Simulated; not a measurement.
# A defect in a wire: zigzag graphene nanoribbon (N = 4, H edges), Al in place of one edge or surface C, part 3 of 5

Wanted: the relaxed defect and the transmission past it, beside the channels of the perfect wire.

DFT PBE, plane waves, PAW; relaxation of a wire's period (the session's first sound run).

So far, conductance of the lead as this run defines it (G₀): step 3 (the wire at its relaxed period) 1.1e-4.

## (4) Relaxation of the scattering region

This step: DFT PBE, plane waves, PAW; relaxation of a junction in a wire, ends held.

System of this step: zigzag graphene nanoribbon (N = 4, H edges), Al in place of one edge or surface C. The cell holds 90 atoms: 18 H, 71 C and 1 Al. Its edges and angles: a = 16.240 Å, b = 7.000 Å, c = 22.167 Å, α = 90.0°, β = 90.0°, γ = 90.0°. Regions: held atoms, 60 atoms (12 H and 48 C); free atoms, 30 atoms (6 H, 23 C and 1 Al). Vacuum lies along a and b. The structure's axis is c.

30 atoms at the defect are free to relax, while 60 stay where the perfect wire has them, so that the ends still repeat as a lead. The cutoff is set under the files' recommended one to save time.

Contents of input.yaml:

```yaml
crystal:
  lattice:
    - [16.24, 0.0, 0.0]
    - [0.0, 7.0, 0.0]
    - [0.0, 0.0, 22.166834406]
  atoms:
    - { symbol: H, position: [0.214197928, 0.5, 0.0] }
    - { symbol: C, position: [0.281445845, 0.5, 0.0], spin: 0.16 }
    - { symbol: C, position: [0.45579989, 0.5, 0.0] }
    - { symbol: C, position: [0.544200086, 0.5, 0.0] }
    - { symbol: C, position: [0.718554163, 0.5, 0.0], spin: -0.16 }
    - { symbol: H, position: [0.78580209, 0.5, 0.0] }
    - { symbol: C, position: [0.323388449, 0.5, 0.055555556], spin: -0.07 }
    - { symbol: C, position: [0.412357164, 0.5, 0.055555556], spin: 0.08 }
    - { symbol: C, position: [0.587642825, 0.5, 0.055555556], spin: -0.08 }
    - { symbol: C, position: [0.676611558, 0.5, 0.055555556], spin: 0.07 }
    - { symbol: H, position: [0.214197928, 0.5, 0.111111111] }
    - { symbol: C, position: [0.281445845, 0.5, 0.111111111], spin: 0.16 }
    - { symbol: C, position: [0.45579989, 0.5, 0.111111111] }
    - { symbol: C, position: [0.544200086, 0.5, 0.111111111] }
    - { symbol: C, position: [0.718554163, 0.5, 0.111111111], spin: -0.16 }
    - { symbol: H, position: [0.78580209, 0.5, 0.111111111] }
    - { symbol: C, position: [0.323388449, 0.5, 0.166666667], spin: -0.07 }
    - { symbol: C, position: [0.412357164, 0.5, 0.166666667], spin: 0.08 }
    - { symbol: C, position: [0.587642825, 0.5, 0.166666667], spin: -0.08 }
    - { symbol: C, position: [0.676611558, 0.5, 0.166666667], spin: 0.07 }
    - { symbol: H, position: [0.214197928, 0.5, 0.222222222] }
    - { symbol: C, position: [0.281445845, 0.5, 0.222222222], spin: 0.16 }
    - { symbol: C, position: [0.45579989, 0.5, 0.222222222] }
    - { symbol: C, position: [0.544200086, 0.5, 0.222222222] }
    - { symbol: C, position: [0.718554163, 0.5, 0.222222222], spin: -0.16 }
    - { symbol: H, position: [0.78580209, 0.5, 0.222222222] }
    - { symbol: C, position: [0.323388449, 0.5, 0.277777778], spin: -0.07 }
    - { symbol: C, position: [0.412357164, 0.5, 0.277777778], spin: 0.08 }
    - { symbol: C, position: [0.587642825, 0.5, 0.277777778], spin: -0.08 }
    - { symbol: C, position: [0.676611558, 0.5, 0.277777778], spin: 0.07 }
    - { symbol: H, position: [0.214197928, 0.5, 0.333333333] }
    - { symbol: C, position: [0.281445845, 0.5, 0.333333333], spin: 0.16 }
    - { symbol: C, position: [0.45579989, 0.5, 0.333333333] }
    - { symbol: C, position: [0.544200086, 0.5, 0.333333333] }
    - { symbol: C, position: [0.718554163, 0.5, 0.333333333], spin: -0.16 }
    - { symbol: H, position: [0.78580209, 0.5, 0.333333333] }
    - { symbol: C, position: [0.323388449, 0.5, 0.388888889], spin: -0.07 }
    - { symbol: C, position: [0.412357164, 0.5, 0.388888889], spin: 0.08 }
    - { symbol: C, position: [0.587642825, 0.5, 0.388888889], spin: -0.08 }
    - { symbol: C, position: [0.676611558, 0.5, 0.388888889], spin: 0.07 }
    - { symbol: H, position: [0.214197928, 0.5, 0.444444444] }
    - { symbol: Al, position: [0.281445845, 0.571428571, 0.444444444], spin: 0.3 }
    - { symbol: C, position: [0.45579989, 0.5, 0.444444444] }
    - { symbol: C, position: [0.544200086, 0.5, 0.444444444] }
    - { symbol: C, position: [0.718554163, 0.5, 0.444444444], spin: -0.16 }
    - { symbol: H, position: [0.78580209, 0.5, 0.444444444] }
    - { symbol: C, position: [0.323388449, 0.5, 0.5], spin: -0.07 }
    - { symbol: C, position: [0.412357164, 0.5, 0.5], spin: 0.08 }
    - { symbol: C, position: [0.587642825, 0.5, 0.5], spin: -0.08 }
    - { symbol: C, position: [0.676611558, 0.5, 0.5], spin: 0.07 }
    - { symbol: H, position: [0.214197928, 0.5, 0.555555556] }
    - { symbol: C, position: [0.281445845, 0.5, 0.555555556], spin: 0.16 }
    - { symbol: C, position: [0.45579989, 0.5, 0.555555556] }
    - { symbol: C, position: [0.544200086, 0.5, 0.555555556] }
    - { symbol: C, position: [0.718554163, 0.5, 0.555555556], spin: -0.16 }
    - { symbol: H, position: [0.78580209, 0.5, 0.555555556] }
    - { symbol: C, position: [0.323388449, 0.5, 0.611111111], spin: -0.07 }
    - { symbol: C, position: [0.412357164, 0.5, 0.611111111], spin: 0.08 }
    - { symbol: C, position: [0.587642825, 0.5, 0.611111111], spin: -0.08 }
    - { symbol: C, position: [0.676611558, 0.5, 0.611111111], spin: 0.07 }
    - { symbol: H, position: [0.214197928, 0.5, 0.666666667] }
    - { symbol: C, position: [0.281445845, 0.5, 0.666666667], spin: 0.16 }
    - { symbol: C, position: [0.45579989, 0.5, 0.666666667] }
    - { symbol: C, position: [0.544200086, 0.5, 0.666666667] }
    - { symbol: C, position: [0.718554163, 0.5, 0.666666667], spin: -0.16 }
    - { symbol: H, position: [0.78580209, 0.5, 0.666666667] }
    - { symbol: C, position: [0.323388449, 0.5, 0.722222222], spin: -0.07 }
    - { symbol: C, position: [0.412357164, 0.5, 0.722222222], spin: 0.08 }
    - { symbol: C, position: [0.587642825, 0.5, 0.722222222], spin: -0.08 }
    - { symbol: C, position: [0.676611558, 0.5, 0.722222222], spin: 0.07 }
    - { symbol: H, position: [0.214197928, 0.5, 0.777777778] }
    - { symbol: C, position: [0.281445845, 0.5, 0.777777778], spin: 0.16 }
    - { symbol: C, position: [0.45579989, 0.5, 0.777777778] }
    - { symbol: C, position: [0.544200086, 0.5, 0.777777778] }
    - { symbol: C, position: [0.718554163, 0.5, 0.777777778], spin: -0.16 }
    - { symbol: H, position: [0.78580209, 0.5, 0.777777778] }
    - { symbol: C, position: [0.323388449, 0.5, 0.833333333], spin: -0.07 }
    - { symbol: C, position: [0.412357164, 0.5, 0.833333333], spin: 0.08 }
    - { symbol: C, position: [0.587642825, 0.5, 0.833333333], spin: -0.08 }
    - { symbol: C, position: [0.676611558, 0.5, 0.833333333], spin: 0.07 }
    - { symbol: H, position: [0.214197928, 0.5, 0.888888889] }
    - { symbol: C, position: [0.281445845, 0.5, 0.888888889], spin: 0.16 }
    - { symbol: C, position: [0.45579989, 0.5, 0.888888889] }
    - { symbol: C, position: [0.544200086, 0.5, 0.888888889] }
    - { symbol: C, position: [0.718554163, 0.5, 0.888888889], spin: -0.16 }
    - { symbol: H, position: [0.78580209, 0.5, 0.888888889] }
    - { symbol: C, position: [0.323388449, 0.5, 0.944444444], spin: -0.07 }
    - { symbol: C, position: [0.412357164, 0.5, 0.944444444], spin: 0.08 }
    - { symbol: C, position: [0.587642825, 0.5, 0.944444444], spin: -0.08 }
    - { symbol: C, position: [0.676611558, 0.5, 0.944444444], spin: 0.07 }
magnetization:
  spin_polarized: true
kpoints:
  mp_grid: { grid: [1, 1, 2] }
scf:
  occupations: { method: fermi_dirac, width: 0.1 }
hamiltonian:
  xc: pbe
relax:
  constraints:
    - { sites: [0, 1, 2, 3, 4, 5, 6, 7, 8, 9, 10, 11, 12, 13, 14, 15, 16, 17, 18, 19, 20, 21, 22, 23, 24, 25, 26, 27, 28, 29, 60, 61, 62, 63, 64, 65, 66, 67, 68, 69, 70, 71, 72, 73, 74, 75, 76, 77, 78, 79, 80, 81, 82, 83, 84, 85, 86, 87, 88, 89] }
  f_tol: 0.06
  max_steps: 35
basis:
  ecutwfc: "350 eV"
```

On the command line:

```bash
$ dft run input.yaml --threads 8 --pin off --max-ram 16384MiB --backend cpu --events-out ev --progress --plain --runs-dir out
```

Numbers of over 12 decimals in the logs are rounded to 6 here.

The log of the run:

```text
[...]
Warning: crystal.symmetry: narrowed to the stabiliser of the relax constraints — unitary ops 2 → 1; lowered at sites 26, 27, 28, 29, 56, 57, 58, 59 (the operations that carried what is held of a site onto what its image site leaves free; the constrained walk keeps no symmetry that its constraints do not admit)
[...]
Crystal: 90 atoms, lattice volume = 2519.926 Å³
Basis set: ecut = 350 eV, 37487 PW (Γ), exchange–correlation on 200×90×288 points (8 copies of the dense FFT grid, shifted against one another)
Bands: 246, of which v1, the nominal top of the filled ones, is band 153 counted from 1 (152 counted from 0)
Symmetry: 1 space group operations
k-points: 2
[...]
Starting moments: Σ|m| = 5.72 μB on 54 of 90 sites
[...]
SCF iter   1: F=—  HF=-18679.663576 eV  |F-HF|=—  |Δ(HF+E_count)|=         —  Δρ=3.71e-2 (↑3.70e-2 ↓3.71e-2)  dr2=1.44e2  dr2_m=6.34e-2  M=-0.367 μB ∫|m|=2.326 μB  β_m=0.30  ethr=3.10e-3  ⟨swp⟩=7.5  Hψ=4819  notcnv=0  defer=168
[...]
spin=Collinear: LDOS preconditioning applied to the charge; magnetization (m = ρ↑ − ρ↓) channel mixes plain (no charge-response kernel on spin).
SCF iter   2: F=—  HF=-18642.036918 eV  |F-HF|=—  |Δ(HF+E_count)|=    3.76e1  Δρ=2.27e-2 (↑2.26e-2 ↓2.27e-2)  dr2=5.01e1  dr2_m=3.64e-2  M=-0.427 μB ∫|m|=2.296 μB  β_m=0.30  ethr=3.10e-3  ⟨swp⟩=3.0  Hψ=1854  notcnv=0  defer=302
[...]
SCF iter  18: F=—  HF=-18623.239310 eV  |F-HF|=—  |Δ(HF+E_count)|=   1.14e-3  Δρ=2.69e-4 (↑2.69e-4 ↓2.46e-4)  dr2=9.01e-5  dr2_m=1.53e-3  M=-0.931 μB ∫|m|=3.317 μB  β_m=0.30  ethr=3.57e-10  ⟨swp⟩=4.0  Hψ=2253  notcnv=0
[...]
spin-set hold released at iteration 18 (site moments' squared step at or under half its running peak, from the soft ceiling on): the magnetisation degrees of freedom join the quasi-Newton model from the next iteration; the mixer history was flushed
SCF iter  19: F=—  HF=-18623.240314 eV  |F-HF|=—  |Δ(HF+E_count)|=   1.00e-3  Δρ=2.52e-4 (↑2.52e-4 ↓2.35e-4)  dr2=5.83e-5  dr2_m=1.36e-3  M=-0.942 μB ∫|m|=3.383 μB  β_m=0.15  ethr=3.57e-10  ⟨swp⟩=1.0  Hψ=3163  notcnv=0
[...]
SCF iter  25: F=-18623.247332 eV  HF=-18623.247332 eV  |F-HF|=4.20e-7  |Δ(HF+E_count)|=   1.40e-6  Δρ=4.45e-6 (↑2.58e-6 ↓4.45e-6)  dr2=7.54e-7  dr2_m=1.94e-7  M=-0.976 μB ∫|m|=4.326 μB  ethr=3.57e-10  ⟨swp⟩=3.0  Hψ=1820  notcnv=0
SCF 1 converged in 25 iterations: F = -18623.247332 eV  dr2 = 7.54e-7
[...]
relax step   1: F+E_penalty+E_count = -18623.24733203 eV  Δ(F+E_penalty+E_count) = +0.000e0 eV  max|allowed force component| = 1.671e1 eV/Å  Δτ_max = 0.0000 Å  (25 SCF iters, dr2 threshold 9.00e-5 eV, accepted)
[...]
SCF iter  11: F=-18628.066260 eV  HF=-18628.066259 eV  |F-HF|=2.82e-7  |Δ(HF+E_count)|=   4.23e-7  Δρ=7.14e-6 (↑7.14e-6 ↓6.57e-6)  dr2=1.42e-6  dr2_m=9.18e-7  M=-0.977 μB ∫|m|=4.286 μB  ethr=5.03e-9  ⟨swp⟩=1.5  Hψ=1820  notcnv=0
SCF 2 converged in 11 iterations: F = -18628.066260 eV  dr2 = 1.42e-6
[...]
relax step   2: F+E_penalty+E_count = -18628.06625957 eV  Δ(F+E_penalty+E_count) = -4.819e0 eV  max|allowed force component| = 7.062e0 eV/Å  Δτ_max = 0.1947 Å  (11 SCF iters, dr2 threshold 1.00e-4 eV, accepted)
SCF iter   1: F=—  HF=-18630.251867 eV  |F-HF|=—  |Δ(HF+E_count)|=         —  Δρ=2.26e-3 (↑2.26e-3 ↓2.24e-3)  dr2=5.91e-1  dr2_m=8.88e-5  M=-0.977 μB ∫|m|=4.280 μB  β_m=0.30  ethr=2.96e-3  ⟨swp⟩=4.0  Hψ=2208  notcnv=0  defer=230
[...]
SCF iter  10: F=-18630.078182 eV  HF=-18630.078186 eV  |F-HF|=4.41e-6  |Δ(HF+E_count)|=   1.43e-6  Δρ=7.41e-6 (↑7.41e-6 ↓7.10e-6)  dr2=6.71e-6  dr2_m=7.89e-7  M=-0.979 μB ∫|m|=4.265 μB  ethr=6.66e-9  ⟨swp⟩=1.8  Hψ=1955  notcnv=0
SCF 3 converged in 10 iterations: F = -18630.078182 eV  dr2 = 6.71e-6
[...]
relax step   3: F+E_penalty+E_count = -18630.07818193 eV  Δ(F+E_penalty+E_count) = -2.012e0 eV  max|allowed force component| = 3.357e0 eV/Å  Δτ_max = 0.1947 Å  (10 SCF iters, dr2 threshold 1.00e-4 eV, accepted)
[... from here on, the SCF cycles and remarks between the steps are left out ...]
relax step   4: F+E_penalty+E_count = -18630.90509589 eV  Δ(F+E_penalty+E_count) = -8.269e-1 eV  max|allowed force component| = 1.917e0 eV/Å  Δτ_max = 0.1949 Å  (8 SCF iters, dr2 threshold 1.00e-4 eV, accepted)
relax step   5: F+E_penalty+E_count = -18631.40971746 eV  Δ(F+E_penalty+E_count) = -5.046e-1 eV  max|allowed force component| = 1.051e0 eV/Å  Δτ_max = 0.1962 Å  (7 SCF iters, dr2 threshold 1.00e-4 eV, accepted)
relax step   6: F+E_penalty+E_count = -18631.74775171 eV  Δ(F+E_penalty+E_count) = -3.380e-1 eV  max|allowed force component| = 4.433e-1 eV/Å  Δτ_max = 0.1950 Å  (7 SCF iters, dr2 threshold 1.00e-4 eV, accepted)
relax step   7: F+E_penalty+E_count = -18631.89757751 eV  Δ(F+E_penalty+E_count) = -1.498e-1 eV  max|allowed force component| = 2.249e-1 eV/Å  Δτ_max = 0.2000 Å  (9 SCF iters, dr2 threshold 3.49e-5 eV, accepted)
relax step   8: F+E_penalty+E_count = -18631.93603903 eV  Δ(F+E_penalty+E_count) = -3.846e-2 eV  max|allowed force component| = 1.152e-1 eV/Å  Δτ_max = 0.1947 Å  (9 SCF iters, dr2 threshold 8.99e-6 eV, accepted)
relax step   9: F+E_penalty+E_count = -18631.96777088 eV  Δ(F+E_penalty+E_count) = -3.173e-2 eV  max|allowed force component| = 9.717e-2 eV/Å  Δτ_max = 0.2000 Å  (19 SCF iters, accepted)
relax step  10: F+E_penalty+E_count = -18632.00139083 eV  Δ(F+E_penalty+E_count) = -3.362e-2 eV  max|allowed force component| = 1.540e-1 eV/Å  Δτ_max = 0.1983 Å  (17 SCF iters, accepted)
relax step  11: F+E_penalty+E_count = -18632.04742530 eV  Δ(F+E_penalty+E_count) = -4.603e-2 eV  max|allowed force component| = 1.043e-1 eV/Å  Δτ_max = 0.1944 Å  (11 SCF iters, dr2 threshold 1.69e-5 eV, accepted)
relax step  12: F+E_penalty+E_count = -18632.08830788 eV  Δ(F+E_penalty+E_count) = -4.088e-2 eV  max|allowed force component| = 1.184e-1 eV/Å  Δτ_max = 0.1961 Å  (15 SCF iters, dr2 threshold 4.98e-6 eV, accepted)
relax step  13: F+E_penalty+E_count = -18632.11572024 eV  Δ(F+E_penalty+E_count) = -2.741e-2 eV  max|allowed force component| = 2.007e-1 eV/Å  Δτ_max = 0.1983 Å  (14 SCF iters, dr2 threshold 6.42e-6 eV, accepted)
relax step  14: F+E_penalty+E_count = -18632.13047935 eV  Δ(F+E_penalty+E_count) = -1.476e-2 eV  max|allowed force component| = 5.281e-2 eV/Å  Δτ_max = 0.1734 Å  (8 SCF iters, dr2 threshold 4.03e-5 eV, accepted)
[...]
atom   2  C      0.03351886    -0.00269129    -0.01243757
  atom   3  C      0.04408519    -0.00018901    -0.06739541
  atom   4  C     -0.02938740     0.00039136    -0.02147981
  atom   5  C     -0.03263891    -0.00018237    -0.01245625
  atom   6  H      0.03746381     0.00001327    -0.00004330
  atom   7  C     -0.03422144     0.00444587     0.00196794
  atom   8  C      0.02099525     0.00332941     0.12840848
  atom   9  C      0.00235765     0.00052172     0.04076539
  atom  10  C      0.00652414     0.00019787     0.01929700
  atom  11  H     -0.03824301    -0.00178430    -0.00032308
  atom  12  C      0.06407966     0.01531757     0.04624731
  atom  13  C      0.03096618     0.01098787    -0.16329978
  atom  14  C     -0.01050915    -0.00085489    -0.04858069
  atom  15  C     -0.03205694     0.00303219    -0.01523852
  atom  16  H      0.03711332    -0.00044049    -0.00006682
  atom  17  C      0.04217713    -0.06207447    -0.22758634
  atom  18  C     -0.06635466    -0.04292411     0.18674609
  atom  19  C      0.01738686    -0.01616584     0.03502013
  atom  20  C     -0.01389095    -0.00293748     0.01173350
  atom  21  H     -0.05088010     0.04903649     0.00488449
  atom  22  C      0.27457610    -0.24525331     0.28175373
  atom  23  C      0.00528860    -0.18546690    -0.10986011
  atom  24  C      0.03339945    -0.03858407     0.00809568
  atom  25  C      0.00239307    -0.04413404     0.06262767
  atom  26  H      0.03882977     0.00445353     0.00154805
  atom  27  C      0.24115469     0.07171169    -1.96083046
  atom  28  C     -0.41906584     0.26595500     0.27140633
  atom  29  C     -0.27499974     0.19836869     0.16962816
  atom  30  C     -0.17226931    -0.01937370     0.11592410
  atom  31  H      0.00755101     0.01235880    -0.00105907
  atom  32  C     -0.00245796    -0.01854038     0.00067583
  atom  33  C      0.00310521    -0.00851492     0.00598078
  atom  34  C     -0.00048204    -0.00014827     0.00292522
  atom  35  C      0.00083757    -0.00095956    -0.00288582
  atom  36  H      0.00000023     0.00077444     0.00086443
  atom  37  C      0.00756334     0.01022018    -0.01483501
  atom  38  C      0.00172033     0.00998003     0.00517268
  atom  39  C     -0.00047731     0.00017139    -0.00285913
  atom  40  C      0.00122102     0.00096856    -0.00076360
[...]
atom  79  C     -0.00194315     0.00506791    -0.05244098
  atom  80  C      0.01051853    -0.00212967    -0.01325020
  atom  81  H     -0.03628356     0.00068346     0.00056911
  atom  82  C      0.03631674     0.00768280     0.01505401
  atom  83  C      0.04323397     0.00345484     0.06589746
  atom  84  C     -0.02943608     0.00171276     0.03067527
  atom  85  C     -0.03231964    -0.00009468     0.00544620
  atom  86  H      0.03753657     0.00005522     0.00011222
  atom  87  C     -0.06025665    -0.00343650    -0.00248358
  atom  88  C      0.04349972     0.00075770     0.00094458
  atom  89  C     -0.00239624    -0.00009509    -0.00443242
  atom  90  C      0.01163111     0.00019406     0.00411666
  max |Σ_I F_I| component: 3.96e-4 eV/Å
--- Relaxed structure (18 steps of the walk, 18 accepted, 0 SCFs on fresh bases) ---
  F+E_penalty+E_count = -18632.13344323 eV   max|allowed force component| = 2.823e-2 eV/Å
  atoms:
    - { symbol: H, position: [0.214197928, 0.500000, -5.555553979815405e-11] }
    - { symbol: C, position: [0.281445845, 0.500000, -5.555553979815405e-11] }
    - { symbol: C, position: [0.45579989, 0.500000, -5.555553979815405e-11] }
    - { symbol: C, position: [0.544200086, 0.500000, -5.555553979815405e-11] }
    - { symbol: C, position: [0.718554163, 0.500000, -5.555553979815405e-11] }
    - { symbol: H, position: [0.78580209, 0.500000, -5.555553979815405e-11] }
    - { symbol: C, position: [0.323388449, 0.500000, 0.055556] }
    - { symbol: C, position: [0.412357, 0.500000, 0.055556] }
    - { symbol: C, position: [0.587642825, 0.500000, 0.055556] }
    - { symbol: C, position: [0.676612, 0.500000, 0.055556] }
    - { symbol: H, position: [0.214197928, 0.500000, 0.111111] }
    - { symbol: C, position: [0.281445845, 0.500000, 0.111111] }
    - { symbol: C, position: [0.45579989, 0.500000, 0.111111] }
    - { symbol: C, position: [0.544200086, 0.500000, 0.111111] }
    - { symbol: C, position: [0.718554163, 0.500000, 0.111111] }
    - { symbol: H, position: [0.78580209, 0.500000, 0.111111] }
    - { symbol: C, position: [0.323388449, 0.500000, 0.166667] }
    - { symbol: C, position: [0.412357, 0.500000, 0.166667] }
    - { symbol: C, position: [0.587642825, 0.500000, 0.166667] }
    - { symbol: C, position: [0.676612, 0.500000, 0.166667] }
    - { symbol: H, position: [0.214197928, 0.500000, 0.222222] }
    - { symbol: C, position: [0.281445845, 0.500000, 0.222222] }
    - { symbol: C, position: [0.45579989, 0.500000, 0.222222] }
    - { symbol: C, position: [0.544200086, 0.500000, 0.222222] }
    - { symbol: C, position: [0.718554163, 0.500000, 0.222222] }
    - { symbol: H, position: [0.78580209, 0.500000, 0.222222] }
    - { symbol: C, position: [0.323388449, 0.500000, 0.277778] }
    - { symbol: C, position: [0.412357, 0.500000, 0.277778] }
    - { symbol: C, position: [0.587642825, 0.500000, 0.277778] }
    - { symbol: C, position: [0.676612, 0.500000, 0.277778] }
    - { symbol: H, position: [0.212714, 0.537978, 0.328512] }
    - { symbol: C, position: [0.280016, 0.528468, 0.331394] }
    - { symbol: C, position: [0.454749, 0.516313, 0.333651] }
    - { symbol: C, position: [0.543244, 0.510814, 0.333397] }
    - { symbol: C, position: [0.717290, 0.501455, 0.333871] }
    - { symbol: H, position: [0.784591, 0.498459, 0.334767] }
    - { symbol: C, position: [0.320386, 0.559935, 0.384429] }
    - { symbol: C, position: [0.409261, 0.546150, 0.388241] }
    - { symbol: C, position: [0.585415, 0.517527, 0.389221] }
    - { symbol: C, position: [0.674497, 0.508212, 0.389137] }
    - { symbol: H, position: [0.159926, 0.738374, 0.441828] }
    - { symbol: Al, position: [0.253458, 0.671028, 0.444652] }
    - { symbol: C, position: [0.452500, 0.557957, 0.444947] }
    - { symbol: C, position: [0.540943, 0.532940, 0.444681] }
    - { symbol: C, position: [0.716656, 0.507282, 0.444514] }
    - { symbol: H, position: [0.783898, 0.500181, 0.444491] }
    - { symbol: C, position: [0.326368, 0.638111, 0.509629] }
    - { symbol: C, position: [0.411292, 0.579981, 0.502380] }
    - { symbol: C, position: [0.585741, 0.524452, 0.500002] }
    - { symbol: C, position: [0.674659, 0.511922, 0.499936] }
    - { symbol: H, position: [0.219330, 0.641924, 0.566712] }
    - { symbol: C, position: [0.284562, 0.603503, 0.562168] }
[...]
- { symbol: H, position: [0.784585, 0.499568, 0.554490] }
[...]
- { symbol: H, position: [0.214197928, 0.500000, 0.666667] }
[...]
- { symbol: H, position: [0.78580209, 0.500000, 0.666667] }
[...]
- { symbol: H, position: [0.214197928, 0.500000, 0.777778] }
[...]
- { symbol: H, position: [0.78580209, 0.500000, 0.777778] }
    - { symbol: C, position: [0.323388449, 0.500000, 0.833333] }
    - { symbol: C, position: [0.412357, 0.500000, 0.833333] }
    - { symbol: C, position: [0.587642825, 0.500000, 0.833333] }
    - { symbol: C, position: [0.676612, 0.500000, 0.833333] }
    - { symbol: H, position: [0.214197928, 0.500000, 0.888889] }
    - { symbol: C, position: [0.281445845, 0.500000, 0.888889] }
    - { symbol: C, position: [0.45579989, 0.500000, 0.888889] }
    - { symbol: C, position: [0.544200086, 0.500000, 0.888889] }
    - { symbol: C, position: [0.718554163, 0.500000, 0.888889] }
    - { symbol: H, position: [0.78580209, 0.500000, 0.888889] }
    - { symbol: C, position: [0.323388449, 0.500000, 0.944444] }
    - { symbol: C, position: [0.412357, 0.500000, 0.944444] }
    - { symbol: C, position: [0.587642825, 0.500000, 0.944444] }
    - { symbol: C, position: [0.676612, 0.500000, 0.944444] }
[key lines of the parts left out:]
SCF converged after 6 iterations
Magnetization: -0.9860 μB (152.0070 up, 152.9930 down)
Free energy (F): -18632.133443 eV
Fermi energy:    -1.041366 eV
```

The job ended after 6.9 min (8 threads of Arm Neoverse V2, shared host; peak memory 7.5 GiB).

(Part 3 of 5 ends here.)

[Logs are printed without paths, hosts, clocks, repeated set-up lines and the standing remarks that a program may print on its own settings, such as how far it seeks lower states.]

[Hosts, paths, dates, database ids (printed as entryN), source tags and the programs' standing remarks are cut or masked in the printed files.]
